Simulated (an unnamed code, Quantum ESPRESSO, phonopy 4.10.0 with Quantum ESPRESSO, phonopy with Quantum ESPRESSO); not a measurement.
# ScH3 (Pm-3m): what a setting does to phonons from forces, part 3 of 3

Which setting is enough for the force constants of ScH3 (Pm-3m)?

Quantum ESPRESSO 7.5; DFT LDA, plane waves, GBRV ultrasoft pseudopotentials (first level; the others are named where they enter).

So far, highest optical zone-centre mode (no LO-TO term) (cm⁻¹): step 5 (from forces to phonons, shift 0.02 Å) 1622; step 7 (displacement 0.001 Å) 1620; step 10 (displacement 0.005 Å) 1622; step 13 (displacement 0.05 Å) 1624; step 16 (displacement 0.1 Å) 1631.

The structure was built from a prototype and need not be the compound's stable phase.

## Step 19: Force constants by phonopy, shift 0.2 Å

Contents of phonons.py:

```python
import numpy as np
import phonopy

ph = phonopy.load('phonopy_disp.yaml', produce_fc=False, is_nac=False)
f = np.load('forces.npy')
ph.forces = f - f.mean(axis=1, keepdims=True)
ph.produce_force_constants()
ph.symmetrize_force_constants()
ph.run_qpoints([[0, 0, 0]])
print('THz', np.round(ph.qpoints.frequencies[0], 3))
ph.set_irreps([0, 0, 0], degeneracy_tolerance=0.05)
ph.show_irreps()
```

Started as:

```bash
$ python phonons.py
```

What it wrote:

```text
THz [-12.325 -12.325 -12.325  -9.912  -9.912  -9.912  -0.      0.      0.
  49.634  49.634  49.634]

-------------------------------
  Irreducible representations
-------------------------------
q-point: [0. 0. 0.]
Point group: m-3m
Point group at q-point: m-3m

Original rotation matrices:

     1         2         3         4         5         6
 --------  --------  --------  --------  --------  --------
  1  0  0  -1  0  0   0 -1  0   0  1  0  -1  0  0   1  0  0
  0  1  0   0 -1  0   1  0  0  -1  0  0   0 -1  0   0  1  0
  0  0  1   0  0 -1   0  0  1   0  0 -1   0  0  1   0  0 -1

     7         8         9        10        11        12
 --------  --------  --------  --------  --------  --------
[...]
13        14        15        16        17        18
 --------  --------  --------  --------  --------  --------
[...]
37        38        39        40        41        42
[...]
43        44        45        46        47        48
[...]
Transformation matrix:

 1.000  0.000  0.000
 0.000  1.000  0.000
[...]
C4^2       sgh       C2        sgd       C3        S6
[...]
C2        sgd       C3        S6        C4        S4
[...]
C3        S6        C2        sgd       C3        S6
[...]
C4        S4        C3        S6        C4        S4
[...]
C3        S6        C2        sgd       C3        S6
 --------  --------  --------  --------  --------  --------
[...]
C2        sgd       C3        S6        C4        S4
 --------  --------  --------  --------  --------  --------
[...]
0  0 -1   0  0  1   0  0 -1   0  0  1   0  0 -1   0  0  1
  0 -1  0   0  1  0  -1  0  0   1  0  0   0  1  0   0 -1  0

Character table:

  1 ( -12.325): T2u
    ( 3,   0.0) ( 3, 180.0) ( 1, 180.0) ( 1,   0.0) ( 1, 180.0) ( 1,   0.0)
    ( 1, 180.0) ( 1,   0.0) ( 1, 180.0) ( 1,   0.0) ( 1,   0.0) ( 1, 180.0)
    ( 1, 180.0) ( 1,   0.0) ( 1,   0.0) ( 1, 180.0) ( 0,   0.0) ( 0,   0.0)
[...]
4 (  -9.912): T1u
[...]
7 (  -0.000): T1u
[...]
10 (  49.634): T1u
[...]
( 0,   0.0) ( 0,   0.0) ( 1, 180.0) ( 1,   0.0) ( 0,   0.0) ( 0,   0.0)
    ( 1, 180.0) ( 1,   0.0) ( 0,   0.0) ( 0,   0.0) ( 1,   0.0) ( 1, 180.0)
```

The highest optical mode goes from 1622 cm⁻¹ in the first run to 1656 cm⁻¹ in the same cell.

## Step 20: Side by side: Quantum ESPRESSO LDA GBRV ultrasoft 40 (own cell), shift 0.02 A and Quantum ESPRESSO LDA GBRV ultrasoft 40, shift 0.2 A

Numbers from this step:

| Item | Value |
| --- | --- |
| root-mean-square difference | 41.46 cm⁻¹ |
| largest difference | 62.88 cm⁻¹ |

Optical modes, paired by symmetry label. Frequencies side by side, by row:

```
q (reciprocal lattice)  mode  Quantum ESPRESSO LDA GBRV ultrasoft 40 (own cell), shift 0.02 A (cm⁻¹)  Quantum ESPRESSO LDA GBRV ultrasoft 40, shift 0.2 A (cm⁻¹)
                 0 0 0     1                                                                  -348.2                                                      -411.1
                 0 0 0     2                                                                  -348.2                                                      -411.1
                 0 0 0     3                                                                  -348.2                                                      -411.1
                 0 0 0     4                                                                  -320.4                                                      -330.6
                 0 0 0     5                                                                  -320.4                                                      -330.6
                 0 0 0     6                                                                  -320.4                                                      -330.6
                 0 0 0    10                                                                    1622                                                        1656
                 0 0 0    11                                                                    1622                                                        1656
                 0 0 0    12                                                                    1622                                                        1656
```

The largest difference on the solved modes is 62.9 cm⁻¹, 3.9 % of the first level's highest frequency, on a mode that goes from 348i to 411i cm⁻¹.

## Step 21: The ladder

Results are set side by side.

Optical modes at the zone centre, no LO-TO term. Levels:

```
                                                          level  volume (Å³/atom)  highest (cm⁻¹)  median (cm⁻¹)  lowest optical (cm⁻¹)  imaginary modes
Quantum ESPRESSO LDA GBRV ultrasoft 40 (own cell), shift 0.02 A             13.95            1622         -320.4                 -348.2                6
          Quantum ESPRESSO LDA GBRV ultrasoft 40, shift 0.001 A             13.95            1620         -314.6                 -347.9                6
          Quantum ESPRESSO LDA GBRV ultrasoft 40, shift 0.005 A             13.95            1622           -321                 -348.1                6
           Quantum ESPRESSO LDA GBRV ultrasoft 40, shift 0.05 A             13.95            1624         -320.5                 -351.9                6
            Quantum ESPRESSO LDA GBRV ultrasoft 40, shift 0.1 A             13.95            1631         -321.9                 -364.4                6
            Quantum ESPRESSO LDA GBRV ultrasoft 40, shift 0.2 A             13.95            1656         -330.6                 -411.1                6
```

The highest mode spans 1620.2 to 1655.6 cm⁻¹ over the rows.

## Step 22: What came out

| Quantity | Value |
| --- | --- |
| space group after relaxation | Pm-3m |
| highest and lowest optical mode, Quantum ESPRESSO LDA GBRV ultrasoft 40 (own cell), shift 0.02 A | 1622 and -348 cm⁻¹ |
| highest and lowest optical mode, Quantum ESPRESSO LDA GBRV ultrasoft 40, shift 0.001 A | 1620 and -348 cm⁻¹ |
| highest and lowest optical mode, Quantum ESPRESSO LDA GBRV ultrasoft 40, shift 0.005 A | 1622 and -348 cm⁻¹ |
| highest and lowest optical mode, Quantum ESPRESSO LDA GBRV ultrasoft 40, shift 0.05 A | 1624 and -352 cm⁻¹ |
| highest and lowest optical mode, Quantum ESPRESSO LDA GBRV ultrasoft 40, shift 0.1 A | 1631 and -364 cm⁻¹ |
| highest and lowest optical mode, Quantum ESPRESSO LDA GBRV ultrasoft 40, shift 0.2 A | 1656 and -411 cm⁻¹ |
| highest optical zone-centre mode (no LO-TO term) (first level) | 1622 cm⁻¹ |

**Reading.** Of the settings tried, shift 0.001 Å, shift 0.005 Å and shift 0.05 Å hold all modes within 16 cm⁻¹ of the first run, whose highest mode lies at 1622 cm⁻¹. With Quantum ESPRESSO LDA the optical modes of ScH3 at the zone centre run from 348i to 1622 cm⁻¹, so the structure is a saddle point at this level. Without the LO-TO term the highest polar mode is the transverse one. The rows at large shifts hold anharmonic terms. Every level has imaginary modes at the zone centre, so this structure is a saddle point. Against the first run, shift 0.005 Å comes nearest (0.6 cm⁻¹ at most) and shift 0.2 Å is farthest (62.9 cm⁻¹). The first run is the reference of this series, not a converged limit; all members share its relaxed cell. Only the limit of small shifts gives harmonic frequencies; anharmonic terms grow as the square of the shift, soonest in soft modes. Linewidths and thermal expansion are left out. The unnamed code's run uses PAW files made for PBE under another functional. The structure is a hypothetical one, built on a prototype.

Source: calculation with phonopy 4.10.0 with Quantum ESPRESSO.

Measured cost of this study's runs, whether or not they are used above (LDA, ScH3, 4 atoms), all on 2 threads of Arm Neoverse V1, shared host:

| program | run | k-mesh | cutoff | supercell | runs | wall time |
| --- | --- | --- | --- | --- | --- | --- |
| unnamed code | SCF | 4×4×4 | 420 eV | – | 1 | 0.55 s |

[Host names and launcher messages were left out of these logs when they were recorded.]

[Logs are printed without paths, hosts, clocks, repeated set-up lines and the standing remarks that a program may print on its own settings, such as how far it seeks lower states.]

[Hosts, paths, dates, database ids (printed as entryN), source tags and the programs' standing remarks are cut or masked in the printed files.]
